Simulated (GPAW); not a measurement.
# Screening of a field by honeycomb SnS monolayer, part 2 of 3

How does honeycomb SnS monolayer screen a perpendicular field?

GPAW 26.7.0; GPAW, PAW setups; layer in a repeated cell with vacuum, relaxation of atoms and in-plane cell (the session's first sound run).

So far, dipole along the normal (e·Å): step 2 (relaxing the atoms) 0.0952; step 3 (plane waves, PBE) 0.0761; step 4 (field on) 0.0225.

**5. Field on**

Level of this step: GPAW, PAW setups; slab in vacuum (GPAW).

File run.py:

```python
import json
import numpy as np
from ase import Atoms
from gpaw import GPAW, PW
from gpaw.external import ConstantElectricField

slab = Atoms(
    ['S', 'Sn'],
    positions=[
        [1.87500, 1.08253, 9.00000],
        [0.00000, 2.16506, 10.46000]],
    cell=[[3.75, 0.0, 0.0], [-1.875, 3.2476, 0.0], [0.0, 0.0, 19.46]],
    pbc=[True, True, False])

slab.calc = GPAW(mode=PW(400), xc='PBE', kpts={'size': (9, 9, 1), 'gamma': True},
                 occupations={'name': 'fermi-dirac', 'width': 0.05}, nbands='200%',
                 convergence={'density': 1e-05}, maxiter=200,
                 poissonsolver={'dipolelayer': 'xy'},
                 external=ConstantElectricField(-0.1, [0, 0, 1]),
                 symmetry={'tolerance': 1e-3}, txt='slab.txt')
result = {}
energy = slab.get_potential_energy()
fermi = slab.calc.get_fermi_level()
v = slab.calc.get_electrostatic_potential().mean((0, 1)) - fermi
n = slab.calc.get_pseudo_density().mean((0, 1))
L = slab.cell[2, 2]
z = np.arange(len(v)) * L / len(v)
low, high = slab.positions[:, 2].min(), slab.positions[:, 2].max()
below, above = np.interp([low - 6.8, high + 6.8], z, v)
slopes = [np.interp(x, z, np.gradient(v, z)) for x in (low - 6.8, high + 6.8)]
eps = np.array([[slab.calc.get_eigenvalues(k, s) for k in range(len(slab.calc.get_ibz_k_points()))]
                for s in range(slab.calc.get_number_of_spins())]) - fermi
top, bottom = eps[eps < 0].max(), eps[eps > 0].min()
dipole = slab.get_dipole_moment()[2]
print(f'energy {energy:.4f} eV, Fermi level {fermi:.4f} eV, dipole {dipole:.5f} e A')
print(f'potential 6.8 A off the faces, from the Fermi level: lower {below:.4f} eV, upper {above:.4f} eV')
print(f'slope of the potential there: lower {slopes[0]:.5f}, upper {slopes[1]:.5f} eV/A')
print(f'nearest levels on the mesh: {top:.4f} and {bottom:.4f} eV')
print('magnetic moment', round(slab.get_magnetic_moment(), 3))
result.update(energy=energy, fermi=fermi, dipole=dipole, below=below, above=above, slopes=slopes, edges=[top, bottom],
              z=z.tolist(), v=v.tolist(), n=n.tolist(), positions=slab.positions.tolist(),
              forces=slab.get_forces(apply_constraint=False).tolist(), moments=slab.get_magnetic_moments().tolist())
json.dump(result, open('result.json', 'w'))
```

Run with:

```bash
$ OMP_NUM_THREADS=1 OPENBLAS_NUM_THREADS=1 python run.py
```

Log:

```text
energy -8.6777 eV, Fermi level -2.7365 eV, dipole 0.04940 e A
potential 6.8 A off the faces, from the Fermi level: lower 5.3775 eV, upper 4.6435 eV
slope of the potential there: lower -0.00004, upper 0.00004 eV/A
nearest levels on the mesh: -1.1227 and 1.2083 eV
magnetic moment 0.0
```

It took 37 s on 1 thread of Intel Xeon Platinum 8488C (Sapphire Rapids), shared host; peak memory 0.26 GiB.

Numbers from this step:

```yaml
dipole_along_the_normal: 0.04940 e·Å
levels_nearest_the_fermi_level_on_the_mesh: -1.123, 1.208 eV from the Fermi level
potential_below_the_slab_the_applied_field_s_own_ramp_left_out: 5.377 eV from the Fermi level
potential_above_the_slab_the_applied_field_s_own_ramp_left_out: 4.643 eV from the Fermi level
```

Table of electrostatic potential energy of an electron (without an applied field's), less the Fermi level, planar mean by z:

```
z (Å)  electrostatic potential energy of an electron (without an applied field's), less the Fermi level, planar mean (eV)
  0.0                                                                                                                5.01
  0.5                                                                                                                5.38
  1.0                                                                                                                5.38
  1.5                                                                                                                5.38
  2.0                                                                                                                5.38
  2.5                                                                                                                5.38
  3.0                                                                                                                5.38
  3.5                                                                                                                5.38
  4.0                                                                                                                5.38
  4.5                                                                                                                5.38
  5.0                                                                                                                5.38
  5.5                                                                                                                5.38
  6.0                                                                                                                5.37
  6.5                                                                                                                5.36
  7.0                                                                                                                5.30
  7.5                                                                                                                5.03
  8.0                                                                                                                3.73
  8.5                                                                                                               -2.08
  9.0                                                                                                               -12.9
  9.5                                                                                                               -6.00
 10.0                                                                                                               -9.12
 10.5                                                                                                               -15.5
 11.0                                                                                                               -6.13
 11.5                                                                                                                1.19
 12.0                                                                                                                3.63
 12.5                                                                                                                4.35
 13.0                                                                                                                4.56
 13.5                                                                                                                4.62
 14.0                                                                                                                4.64
 14.5                                                                                                                4.64
 15.0                                                                                                                4.64
 15.5                                                                                                                4.64
 16.0                                                                                                                4.64
 16.5                                                                                                                4.64
 17.0                                                                                                                4.64
 17.5                                                                                                                4.64
 18.0                                                                                                                4.64
 18.5                                                                                                                4.64
 19.0                                                                                                                4.64
```

The dipole is now 0.0494 e Å, against 0.076 in the run without a field.

**6. Field on**

run.py, as its differences from that of step 5:

```diff
@@ -18,3 +18,3 @@
                  poissonsolver={'dipolelayer': 'xy'},
-                 external=ConstantElectricField(-0.1, [0, 0, 1]),
+                 external=ConstantElectricField(-0.05, [0, 0, 1]),
                  symmetry={'tolerance': 1e-3}, txt='slab.txt')
```

Log:

```text
energy -8.6805 eV, Fermi level -2.7200 eV, dipole 0.06279 e A
potential 6.8 A off the faces, from the Fermi level: lower 5.4573 eV, upper 4.5243 eV
slope of the potential there: lower -0.00004, upper 0.00004 eV/A
nearest levels on the mesh: -1.1260 and 1.2051 eV
magnetic moment 0.0
```

Elapsed: 37 s, on 1 thread; peak memory 0.26 GiB.

Table of electrostatic potential energy of an electron (without an applied field's), less the Fermi level, planar mean by z:

```
z (Å)  electrostatic potential energy of an electron (without an applied field's), less the Fermi level, planar mean (eV)
  0.0                                                                                                                4.99
  0.5                                                                                                                5.46
  1.0                                                                                                                5.46
  1.5                                                                                                                5.46
  2.0                                                                                                                5.46
  2.5                                                                                                                5.46
  3.0                                                                                                                5.46
  3.5                                                                                                                5.46
  4.0                                                                                                                5.46
  4.5                                                                                                                5.46
  5.0                                                                                                                5.46
  5.5                                                                                                                5.46
  6.0                                                                                                                5.45
  6.5                                                                                                                5.44
  7.0                                                                                                                5.38
  7.5                                                                                                                5.10
  8.0                                                                                                                3.79
  8.5                                                                                                               -2.03
  9.0                                                                                                               -12.8
  9.5                                                                                                               -6.00
 10.0                                                                                                               -9.14
 10.5                                                                                                               -15.6
 11.0                                                                                                               -6.20
 11.5                                                                                                                1.10
 12.0                                                                                                                3.53
 12.5                                                                                                                4.24
 13.0                                                                                                                4.44
 13.5                                                                                                                4.50
 14.0                                                                                                                4.52
 14.5                                                                                                                4.52
 15.0                                                                                                                4.52
 15.5                                                                                                                4.52
 16.0                                                                                                                4.52
 16.5                                                                                                                4.52
 17.0                                                                                                                4.52
 17.5                                                                                                                4.52
 18.0                                                                                                                4.52
 18.5                                                                                                                4.52
 19.0                                                                                                                4.52
```

**7. In a field**

run.py, as its differences from that of step 6:

```diff
@@ -18,3 +18,3 @@
                  poissonsolver={'dipolelayer': 'xy'},
-                 external=ConstantElectricField(-0.05, [0, 0, 1]),
+                 external=ConstantElectricField(0.05, [0, 0, 1]),
                  symmetry={'tolerance': 1e-3}, txt='slab.txt')
```

Log:

```text
energy -8.6881 eV, Fermi level -2.6874 eV, dipole 0.08951 e A
potential 6.8 A off the faces, from the Fermi level: lower 5.6172 eV, upper 4.2872 eV
slope of the potential there: lower -0.00004, upper 0.00004 eV/A
nearest levels on the mesh: -1.1331 and 1.1977 eV
magnetic moment 0.0
```

The job ended after 37 s (1 thread; peak memory 0.26 GiB).

The electrostatic potential energy of an electron (without an applied field's), less the Fermi level, planar mean by z:

```
z (Å)  electrostatic potential energy of an electron (without an applied field's), less the Fermi level, planar mean (eV)
  0.0                                                                                                                4.95
  0.5                                                                                                                5.62
  1.0                                                                                                                5.62
  1.5                                                                                                                5.62
  2.0                                                                                                                5.62
  2.5                                                                                                                5.62
  3.0                                                                                                                5.62
  3.5                                                                                                                5.62
  4.0                                                                                                                5.62
  4.5                                                                                                                5.62
  5.0                                                                                                                5.62
  5.5                                                                                                                5.62
  6.0                                                                                                                5.61
  6.5                                                                                                                5.60
  7.0                                                                                                                5.54
  7.5                                                                                                                5.25
  8.0                                                                                                                3.93
  8.5                                                                                                               -1.92
  9.0                                                                                                               -12.8
  9.5                                                                                                               -5.99
 10.0                                                                                                               -9.18
 10.5                                                                                                               -15.7
 11.0                                                                                                               -6.33
 11.5                                                                                                               0.929
 12.0                                                                                                                3.32
 12.5                                                                                                                4.01
 13.0                                                                                                                4.21
 13.5                                                                                                                4.27
 14.0                                                                                                                4.28
 14.5                                                                                                                4.29
 15.0                                                                                                                4.29
 15.5                                                                                                                4.29
 16.0                                                                                                                4.29
 16.5                                                                                                                4.29
 17.0                                                                                                                4.29
 17.5                                                                                                                4.29
 18.0                                                                                                                4.29
 18.5                                                                                                                4.29
 19.0                                                                                                                4.29
```

**8. Field on**

run.py, as its differences from that of step 7:

```diff
@@ -18,3 +18,3 @@
                  poissonsolver={'dipolelayer': 'xy'},
-                 external=ConstantElectricField(0.05, [0, 0, 1]),
+                 external=ConstantElectricField(0.1, [0, 0, 1]),
                  symmetry={'tolerance': 1e-3}, txt='slab.txt')
```

Log:

```text
energy -8.6929 eV, Fermi level -2.6713 eV, dipole 0.10283 e A
potential 6.8 A off the faces, from the Fermi level: lower 5.6972 eV, upper 4.1694 eV
slope of the potential there: lower -0.00004, upper 0.00004 eV/A
nearest levels on the mesh: -1.1371 and 1.1937 eV
magnetic moment 0.0
```

Elapsed: 32 s, on 1 thread; peak memory 0.26 GiB.

The dipole is now 0.103 e Å, against 0.076 in the run without a field.

(Continued in part 3 of 3.)

[Logs are printed without paths, hosts, clocks, repeated set-up lines and the standing remarks that a program may print on its own settings, such as how far it seeks lower states.]

[Hosts, paths, dates, database ids (printed as entryN), source tags and the programs' standing remarks are cut or masked in the printed files.]
